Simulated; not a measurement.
# Structural relaxation of twisted fluorographene monolayer on bilayer, 27.80° (156 atoms)

How does twisted fluorographene monolayer on bilayer, 27.80° (156 atoms) relax, and what do bonds, charges and levels look like afterwards?

Program: an electronic-structure code. Level of theory: Kohn-Sham DFT, RPBE+D3(BJ), PAW (set soft_2), plane waves. Results are calculated unless marked as measured.

### Step 1. The structure

The cell holds 156 atoms: 78 C and 78 F. Its edges and angles: a = 9.374 Å, b = 9.374 Å, c = 31.440 Å, α = 90.0°, β = 90.0°, γ = 120.0°. It derives from CF (fluorographene). Fluorographene (a = 2.6 Å) under fluorographene (a = 2.6 Å), monolayer on bilayer, commensurate cell of 13 unit cells a layer, twist 27.80 deg; facing planes 2.85, 2.87 Å apart; 16 Å of vacuum; layers as built, displaced by a Gaussian of 0.01 Å. Regions: layer 1, 52 atoms (26 C and 26 F); layer 2, 52 atoms (26 C and 26 F); layer 3, 52 atoms (26 C and 26 F). Vacuum lies along c.

Limits known from the start: The Brillouin zone is sampled at Γ only, in a cell whose shortest periodic width is 8 Å.

### Step 2. Single point at the start

A single point comes first, to see the forces before anything moves.

File input.yaml:

```yaml
crystal:
  lattice:
    - [9.3744, 0.0, 0.0]
    - [-4.6872, 8.11847, 0.0]
    - [0.0, 0.0, 31.44]
  atoms:
    - { symbol: C, position: [0.12941, 0.17959, 0.31377] }
    - { symbol: C, position: [0.17756, 0.04813, 0.29796] }
    - { symbol: F, position: [0.1291, 0.17866, 0.35747] }
    - { symbol: F, position: [0.17952, 0.04968, 0.25493] }
    - { symbol: C, position: [0.20441, 0.48658, 0.31464] }
    - { symbol: C, position: [0.25482, 0.35896, 0.29793] }
    - { symbol: F, position: [0.20419, 0.48725, 0.35743] }
    - { symbol: F, position: [0.25666, 0.35927, 0.25508] }
    - { symbol: C, position: [0.28115, 0.79389, 0.31377] }
    - { symbol: C, position: [0.33256, 0.66535, 0.29855] }
    - { symbol: F, position: [0.28215, 0.79424, 0.35698] }
    - { symbol: F, position: [0.3311, 0.66553, 0.25422] }
    - { symbol: C, position: [0.35923, 0.10301, 0.31343] }
    - { symbol: C, position: [0.40899, 0.97428, 0.2985] }
    - { symbol: F, position: [0.36045, 0.10436, 0.35757] }
    - { symbol: F, position: [0.40938, 0.97563, 0.25446] }
    - { symbol: C, position: [0.43573, 0.40976, 0.31383] }
    - { symbol: C, position: [0.48497, 0.28095, 0.29824] }
    - { symbol: F, position: [0.43547, 0.40889, 0.35775] }
    - { symbol: F, position: [0.48635, 0.28232, 0.25437] }
    - { symbol: C, position: [0.51065, 0.71668, 0.31351] }
    - { symbol: C, position: [0.56291, 0.59023, 0.2985] }
    - { symbol: F, position: [0.51399, 0.72026, 0.35786] }
    - { symbol: F, position: [0.56408, 0.59005, 0.25507] }
    - { symbol: C, position: [0.58931, 0.02601, 0.31343] }
    - { symbol: C, position: [0.64213, 0.89682, 0.29839] }
    - { symbol: F, position: [0.59035, 0.02548, 0.358] }
    - { symbol: F, position: [0.64044, 0.89698, 0.25462] }
    - { symbol: C, position: [0.66717, 0.33455, 0.31336] }
    - { symbol: C, position: [0.71692, 0.20518, 0.29786] }
    - { symbol: F, position: [0.66834, 0.33502, 0.35718] }
    - { symbol: F, position: [0.71834, 0.20441, 0.25452] }
    [... 118 atom lines left out ...]
    - { symbol: F, position: [0.97333, 0.40938, 0.74529] }
    - { symbol: F, position: [0.02504, 0.59138, 0.64213] }
    - { symbol: C, position: [0.90004, 0.64322, 0.70196] }
    - { symbol: C, position: [0.95144, 0.81948, 0.68662] }
    - { symbol: F, position: [0.89721, 0.64206, 0.74572] }
    - { symbol: F, position: [0.9498, 0.82097, 0.64236] }
kpoints:
  mp_grid: { grid: [1, 1, 1] }
hamiltonian:
  xc: rpbe
  dispersion: d3bj
scf:
  occupations: { method: fixed }
output:
  forces: true
  populations: intrinsic
  dos:
    method: { smearing: { sigma: 0.1 } }
    de: 0.1
    projected:
      site_lists:
        C: [C]
        F: [F]
        layer_1: [0, 1, 2, 3, 4, 5, 6, 7, 8, 9, 10, 11, 12, 13, 14, 15, 16, 17, 18, 19, 20, 21, 22, 23, 24, 25, 26, 27, 28, 29, 30, 31, 32, 33, 34, 35, 36, 37, 38, 39, 40, 41, 42, 43, 44, 45, 46, 47, 48, 49, 50, 51]
        layer_2: [52, 53, 54, 55, 56, 57, 58, 59, 60, 61, 62, 63, 64, 65, 66, 67, 68, 69, 70, 71, 72, 73, 74, 75, 76, 77, 78, 79, 80, 81, 82, 83, 84, 85, 86, 87, 88, 89, 90, 91, 92, 93, 94, 95, 96, 97, 98, 99, 100, 101, 102, 103]
        layer_3: [104, 105, 106, 107, 108, 109, 110, 111, 112, 113, 114, 115, 116, 117, 118, 119, 120, 121, 122, 123, 124, 125, 126, 127, 128, 129, 130, 131, 132, 133, 134, 135, 136, 137, 138, 139, 140, 141, 142, 143, 144, 145, 146, 147, 148, 149, 150, 151, 152, 153, 154, 155]
  eigenvalues: true
```

On the command line:

```sh
$ dft run input.yaml --threads 4 --pin off --max-ram 8192MiB --backend cpu --events-out ev --progress --plain --runs-dir out
```

Numbers of over 12 decimals in the logs are rounded to 6 here.

What it wrote:

```text
Engine: dft, x86_64-unknown-linux-gnu
Pseudopotentials: kind: paw
Pseudopotential: C, paw, valence charge 4, recommended cutoff 420 eV (normal), C.paw
Pseudopotential: F, paw, valence charge 7, recommended cutoff 420 eV (normal), F.paw
[... 5 lines on functional and potentials left out ...]
Crystal: 156 atoms, lattice volume = 2392.766 Å³
Basis set: ecut = 420 eV, 46761 PW (Γ), exchange–correlation on 128×128×432 points (8 copies of the dense FFT grid, shifted against one another)
Bands: 585, of which v1, the nominal top of the filled ones, is band 429 counted from 1 (428 counted from 0)
Symmetry: 1 space group operations
Space group: P1 (ITA 1), of the structure as read, at distance tolerance 1.3e-4 Å
k-points: 1
[... 7 lines on functional and potentials left out ...]
Initial density: superposition of atomic densities (neutral atoms: chi_scale 0, normalization atom), corrected by the library's trained network
Initial wavefunctions: pseudopotential atomic-orbital guess
Functional: x = rpbe, c = pbe(β = 0.066725)
SCF iter   1: F=—  HF=-82834.775318 eV  |F-HF|=—  |Δ(HF+E_count)|=         —  Δρ=8.18e-3  dr2=7.55e-1  ethr=1.77e-3  ⟨swp⟩=6.0  Hψ=2400  notcnv=0  defer=154
preconditioner: auto → Resta (q_TF=auto, 2.300 Å⁻¹)  ε∞=2.5  [insulator: Δε(μ)=3.110 eV  Ē_g=18.253 eV  n_scr=496 (ndim 8)  ℏωp=22.2 eV  f_vac=0.474  ε∞_Penn≈2.5  vacuum switching on, ρ_ref=2.4e-2 e/Å³]
SCF iter   2: F=—  HF=-82834.628220 eV  |F-HF|=—  |Δ(HF+E_count)|=   1.47e-1  Δρ=3.77e-3  dr2=1.82e-1  ethr=8.80e-5  ⟨swp⟩=2.0  Hψ=1104  notcnv=0  defer=154
SCF iter   3: F=—  HF=-82834.607564 eV  |F-HF|=—  |Δ(HF+E_count)|=   2.07e-2  Δρ=1.39e-3  dr2=3.53e-2  ethr=2.13e-5  ⟨swp⟩=3.0  Hψ=730  notcnv=0  defer=154
SCF iter   4: F=—  HF=-82834.602622 eV  |F-HF|=—  |Δ(HF+E_count)|=   4.94e-3  Δρ=3.46e-4  dr2=1.17e-3  ethr=4.11e-6  ⟨swp⟩=3.0  Hψ=859  notcnv=0  defer=154
SCF iter   5: F=—  HF=-82834.602906 eV  |F-HF|=—  |Δ(HF+E_count)|=   2.84e-4  Δρ=1.70e-4  dr2=5.36e-4  ethr=1.37e-7  ⟨swp⟩=2.0  Hψ=862  notcnv=0  defer=154
SCF iter   6: F=—  HF=-82834.602828 eV  |F-HF|=—  |Δ(HF+E_count)|=   7.79e-5  Δρ=3.02e-5  dr2=2.38e-5  ethr=6.25e-8  ⟨swp⟩=2.0  Hψ=859  notcnv=0  defer=153
SCF iter   7: F=—  HF=-82834.605478 eV  |F-HF|=—  |Δ(HF+E_count)|=   2.65e-3  Δρ=9.75e-6  dr2=9.73e-7  ethr=2.77e-9  ⟨swp⟩=2.0  Hψ=1014  notcnv=0  defer=153
SCF iter   8: F=—  HF=-82834.605481 eV  |F-HF|=—  |Δ(HF+E_count)|=   3.26e-6  Δρ=4.18e-6  dr2=2.71e-7  ethr=1.13e-10  ⟨swp⟩=4.0  Hψ=1199  notcnv=0  defer=153
SCF iter   9: F=-82834.605481 eV  HF=-82834.605481 eV  |F-HF|=1.30e-8  |Δ(HF+E_count)|=   2.85e-8  Δρ=1.13e-6  dr2=2.01e-8  ethr=1.17e-11  ⟨swp⟩=21.0  Hψ=3747  notcnv=0
SCF 1 converged in 9 iterations: F = -82834.605481 eV  dr2 = 2.01e-8
  greatest PAW one-centre occupation: 0.937 electrons in one spin orbital (limit 2), on the F atom at site 10 (counted from 0), in its partial waves of l = 0
SCF converged after 9 iterations
Free energy (F): -82834.605481 eV
Harris-Foulkes:  -82834.605481 eV  (|F-HF|=1.30e-8)
Internal energy: -82834.605481 eV  (E = F + TS)
E sigma→0 (E₀):  -82834.605481 eV
Fermi energy:    -0.602287 eV
--- Per-component energies (eV) ---
  E_band       = -8845.260005
  E_kinetic    = 23109.036721
  E_local      = -915842.204519  (includes V_loc(G=0)·N_el)
  E_nonlocal   = 7657.391241
  E_hartree    = 447183.472112
  E_xc         = -9970.071491
  E_vxc        = -12583.214612  (∫ρ·V_xc dr)
  E_paw        = -23555.542260  (= ΣΔE_a)
  E_vpaw       = -5553.414694  (= ΣTr[D̂ρ^β])
  E_aug_tail   = 0.162339  (compensation charges beyond the density's cutoff)
  E_ewald      = 388626.331310
  E_disp       = -40.246302  (pairwise vdW)
  E_core_change = -2.934632  (= ΣΔE_core)
  E_smearing   = -0.000000  (= −TS)
  E_closure    = -0.000000  (closes the sum)
  Σ components = -82834.605481   (vs F -82834.605481, Δ=0.00e0)
--- Forces (eV/Å), atoms counted from 1 ---
  atom   1  C     -0.52833907    -0.34044643     0.08499822
  atom   2  C      0.07487846     0.98545633     0.53053869
  atom   3  F      0.03506045     0.08994576     0.04982940
  atom   4  F     -0.09218793    -0.05254716    -0.86656960
  atom   5  C     -0.13926062    -0.03200788    -1.15166202
  atom   6  C      0.64304102    -0.09836966     1.01723153
  atom   7  F      0.06453572    -0.05198704     0.90424244
  atom   8  F     -0.13268160     0.03179734    -0.89197354
  atom   9  C      0.33251189     0.40958303    -0.14402671
  atom  10  C     -0.34963263     0.19837192    -0.69778397
  atom  11  F     -0.07155214    -0.01655638     0.70514578
  atom  12  F      0.14404046    -0.05573433     0.50450362
  atom  13  C     -0.23174741    -0.44909052     0.76111268
  atom  14  C      0.46146351     0.02626322    -0.50249780
[...]
atom 155  F      0.07054096    -0.02139995    -0.02345211
  atom 156  F      0.09995823    -0.06462184     0.36244888
  max |Σ_I F_I| component: 6.24e-4 eV/Å
--- Band table (eV) ---
  k-point 0: bands = ["-26.3203", "-26.2931", "-26.2749", "-25.9623", [... 569 levels ...], "10.1357", "10.1643", "10.1703", "10.1806", "10.2750", "10.3008", "10.3104", "10.3321", "10.3431", "10.3720", "10.4110", "10.7716"]
--- intrinsic populations: 156 sites ---
  site symbol       q [e]
     0      C      3.7490
     1      C      3.7395
     2      F      7.2542
[...]
155      F      7.2618
  spilling = 0.000000 (of n_electrons = 858.000000)
```

The job ended after 62 s (4 threads of AMD EPYC 7R43, shared host; peak memory 3.6 GiB).

Read from the output:

| Property | Result |
| --- | --- |
| free energy | -82834.6055 eV |
| free energy per atom | -530.9911 eV/atom |
| SCF cycles | 9 |
| r.m.s. force component | 0.3992 eV/Å |
| longest force | 1.627 eV/Å |
| Fermi energy | -0.6023 eV |
| gap (highest filled to lowest empty level) | 3.04 eV |

The r.m.s. force component of 0.40 eV/Å sets the starting point.

Length of the force by element:

```csv
element,coordination,atoms,mean length of the force (eV/Å),spread,least,most
C,all,78,0.813,0.307,0.269,1.63
F,all,78,0.393,0.214,0.0513,0.908
```

### Step 3. Relaxation

With the cell held, the atoms are moved downhill towards a nearby minimum.

input.yaml, the sections that differ from step 2:

```yaml
output:
  forces: true
relax:
  f_tol: 0.03
  max_steps: 200
# crystal, kpoints, hamiltonian, scf: as in step 2
```

What it wrote:

```text
[...]
Crystal: 156 atoms, lattice volume = 2392.766 Å³
Basis set: ecut = 420 eV, 46761 PW (Γ), exchange–correlation on 128×128×432 points (8 copies of the dense FFT grid, shifted against one another)
Bands: 585, of which v1, the nominal top of the filled ones, is band 429 counted from 1 (428 counted from 0)
Symmetry: 1 space group operations
[...]
k-points: 1
[...]
SCF iter   1: F=—  HF=-82834.759487 eV  |F-HF|=—  |Δ(HF+E_count)|=         —  Δρ=8.31e-3  dr2=7.60e-1  ethr=1.77e-3  ⟨swp⟩=6.0  Hψ=2150  notcnv=0  defer=154
[...]
SCF iter   3: F=—  HF=-82834.608461 eV  |F-HF|=—  |Δ(HF+E_count)|=   1.84e-2  Δρ=1.45e-3  dr2=3.84e-2  ethr=2.19e-5  ⟨swp⟩=4.0  Hψ=886  notcnv=0  defer=133
automatic band count: iteration 3 solves 564 bands in place of 585: the levels show a gap, and the empty bands left out lie too high to hold charge; the band table lists the bands solved (type scf.n_extra_bands for more)
SCF iter   4: F=—  HF=-82834.602657 eV  |F-HF|=—  |Δ(HF+E_count)|=   5.80e-3  Δρ=3.67e-4  dr2=1.34e-3  ethr=4.48e-6  ⟨swp⟩=3.0  Hψ=866  notcnv=0  defer=133
[...]
SCF iter   7: F=-82834.605480 eV  HF=-82834.605476 eV  |F-HF|=4.27e-6  |Δ(HF+E_count)|=   3.33e-6  Δρ=1.33e-5  dr2=2.02e-6  ethr=2.62e-9  ⟨swp⟩=4.0  Hψ=1688  notcnv=0
SCF 1 converged in 7 iterations: F = -82834.605480 eV  dr2 = 2.02e-6
[...]
relax step   1: F+E_penalty+E_count = -82834.60548025 eV  Δ(F+E_penalty+E_count) = +0.000e0 eV  max|allowed force component| = 1.496e0 eV/Å  Δτ_max = 0.0000 Å  (7 SCF iters, dr2 threshold 2.25e-5 eV, accepted)
[...]
relax step   2: F+E_penalty+E_count = -82835.17765583 eV  Δ(F+E_penalty+E_count) = -5.722e-1 eV  max|allowed force component| = 6.735e-1 eV/Å  Δτ_max = 0.0347 Å  (6 SCF iters, dr2 threshold 1.00e-4 eV, accepted)
[...]
relax step   3: F+E_penalty+E_count = -82835.34794237 eV  Δ(F+E_penalty+E_count) = -1.703e-1 eV  max|allowed force component| = 1.330e-2 eV/Å  Δτ_max = 0.0232 Å  (5 SCF iters, dr2 threshold 2.84e-5 eV, accepted)
[...]
relax step   4: F+E_penalty+E_count = -82835.34794947 eV  Δ(F+E_penalty+E_count) = -7.101e-6 eV  max|allowed force component| = 1.342e-2 eV/Å  Δτ_max = 0.0000 Å  (4 SCF iters, accepted)
SCF converged after 4 iterations
Free energy (F): -82835.347949 eV
[...]
Internal energy: -82835.347949 eV  (E = F + TS)
E sigma→0 (E₀):  -82835.347949 eV
Fermi energy:    -0.645434 eV
[...]
--- Forces (eV/Å), atoms counted from 1 ---
  atom   1  C     -0.00762370    -0.00186163    -0.00847555
  atom   2  C     -0.00137208     0.00716599     0.00293496
  atom   3  F     -0.00149008     0.00010725     0.00822753
  atom   4  F      0.00250236    -0.00237228    -0.00178820
  atom   5  C     -0.00048401    -0.00188990    -0.00435635
  atom   6  C      0.01053170    -0.00524184     0.00234074
  atom   7  F     -0.00369522     0.00147248     0.00415526
  atom   8  F     -0.00070875     0.00103446    -0.00438540
  atom   9  C      0.00385147    -0.00327896    -0.01341403
  atom  10  C      0.00258833    -0.00214301     0.00250305
  atom  11  F      0.00049788    -0.00153413     0.01327512
  atom  12  F     -0.00068829     0.00029112    -0.00003066
  atom  13  C     -0.00147919    -0.00441600    -0.00381356
  atom  14  C     -0.00585472     0.00008034     0.00369973
[...]
atom 155  F     -0.00025408     0.00138091     0.00217220
  atom 156  F      0.00360423    -0.00132923    -0.00221547
  max |Σ_I F_I| component: 5.41e-4 eV/Å
--- Relaxed structure (4 steps of the walk, 4 accepted, 0 SCFs on fresh bases) ---
  F+E_penalty+E_count = -82835.34794947 eV   max|allowed force component| = 1.342e-2 eV/Å
  atoms:
    - { symbol: C, position: [0.128045, 0.179342, 0.314256] }
    - { symbol: C, position: [0.179310, 0.051124, 0.298598] }
    - { symbol: F, position: [0.128060, 0.179315, 0.357988] }
    - { symbol: F, position: [0.179312, 0.051176, 0.254850] }
[...]
- { symbol: F, position: [0.948672, 0.820584, 0.642384] }
```

Elapsed: 98 s, on 4 threads; peak memory 3.2 GiB.

Step by step:

```csv
step,energy less that of the first step (eV),largest force component (eV/Å)
1,0.0000,1.4958
2,-0.5722,0.6735
3,-0.7425,0.0133
4,-0.7425,0.0134
```

The atoms that moved most (Å):

```csv
atom,dx,dy,dz,length
C37,-0.019,0.000,0.040,0.044
C74,-0.009,0.022,-0.028,0.037
C105,0.001,0.033,-0.012,0.035
C154,-0.030,0.009,-0.016,0.035
F47,0.030,-0.007,0.012,0.033
C98,-0.023,-0.009,-0.021,0.032
F11,-0.005,0.004,0.031,0.032
C2,0.002,0.024,0.020,0.032
```

The relaxation changed the energy by -4.76 meV/atom, and atoms moved by 0.02 Å r.m.s., 0.044 Å at most.

### Step 4. Local order after relaxation

Bonds before and after, by the cutoffs listed below:

```csv
pair,bonds before,bonds after,mean before (Å),mean after (Å),spread before (Å),spread after (Å)
C-C,117,117,1.578,1.580,0.015,0.000
C-F,78,78,1.377,1.375,0.014,0.000
```

Normalised to the volume that the atoms fill. g(r), total and by pair (bins of 0.1 Å):

```csv
r (Å),total,C-C,C-F,F-F
1.25,0.00,0.00,0.00,0.00
1.35,3.58,0.00,7.16,0.00
1.45,0.00,0.00,0.00,0.00
1.55,4.09,16.40,0.00,0.00
1.65,0.00,0.00,0.00,0.00
1.75,0.00,0.00,0.00,0.00
1.85,0.00,0.00,0.00,0.00
1.95,0.00,0.00,0.00,0.00
2.05,0.00,0.00,0.00,0.00
2.15,0.00,0.00,0.00,0.00
2.25,0.00,0.00,0.00,0.00
2.35,3.60,0.00,7.20,0.00
2.45,0.00,0.00,0.00,0.00
2.55,3.20,6.17,0.00,6.65
2.65,2.81,5.84,0.00,5.39
2.75,0.00,0.00,0.00,0.00
2.85,0.01,0.00,0.00,0.04
2.95,4.80,0.00,9.49,0.23
3.05,1.11,4.44,0.00,0.00
3.15,0.31,0.00,0.00,1.25
3.25,0.12,0.00,0.00,0.50
3.35,0.00,0.00,0.00,0.00
3.45,0.09,0.00,0.00,0.35
3.55,2.47,0.00,3.27,3.34
3.65,0.00,0.00,0.00,0.00
3.75,0.00,0.00,0.00,0.00
3.85,0.10,0.00,0.00,0.42
3.95,0.00,0.00,0.00,0.00
4.05,1.28,5.01,0.00,0.12
4.15,0.20,0.00,0.00,0.80
4.25,0.07,0.00,0.02,0.23
4.35,2.23,0.00,4.35,0.22
4.45,0.96,0.00,0.89,2.07
4.55,1.98,3.97,0.00,3.97
4.65,0.12,0.00,0.19,0.10
4.75,1.96,0.00,3.77,0.28
4.85,0.35,0.00,0.13,1.14
4.95,0.49,0.00,0.90,0.17
5.05,0.06,0.00,0.12,0.00
5.15,1.90,1.58,0.62,4.79
5.25,0.89,1.42,0.30,1.54
5.35,1.55,0.00,3.03,0.15
5.45,0.72,2.76,0.07,0.00
5.55,0.34,0.00,0.60,0.14
```

Bonds by pair of elements; cutoffs follow the first minimum of g(r), held within bounds set by covalent radii, and pairs that aren't listed don't count as bonded:

```csv
pair A-B,cutoff (Å),bonds,mean length (Å),spread (Å),shortest (Å),B about A,A about B
C-C,1.85,117,1.58,0,1.58,3,3
C-F,1.62,78,1.38,0,1.38,1,1
```

How many atoms have how many bonded neighbours:

```csv
element,mean,1,4
C,4,0,78
F,1,78,0
```

Bond angles, per cent of each kind in bins of 5°:

```csv
angle (°),C-C-F,C-C-C
105–110,100.0,0.0
110–115,0.0,100.0
```

Bond angles (no mean is given where the spread exceeds 20°):

```csv
angle,count,mean (°),spread (°)
C-C-F,234,108,0
C-C-C,234,111,0
```

For some of the pairs, g(r) has its first main peak near 1.57 Å (C-C), 1.38 Å (C-F) and 2.60 Å (F-F). Counting bonds as in the table, all C atoms have 4 and all F atoms have 1 bonded neighbour.

[end of part 1 of 2]

[Logs are printed without paths, hosts, clocks, repeated set-up lines and the standing remarks that a program may print on its own settings, such as how far it seeks lower states.]

[Hosts, paths, dates, database ids (printed as entryN), source tags and the programs' standing remarks are cut or masked in the printed files.]
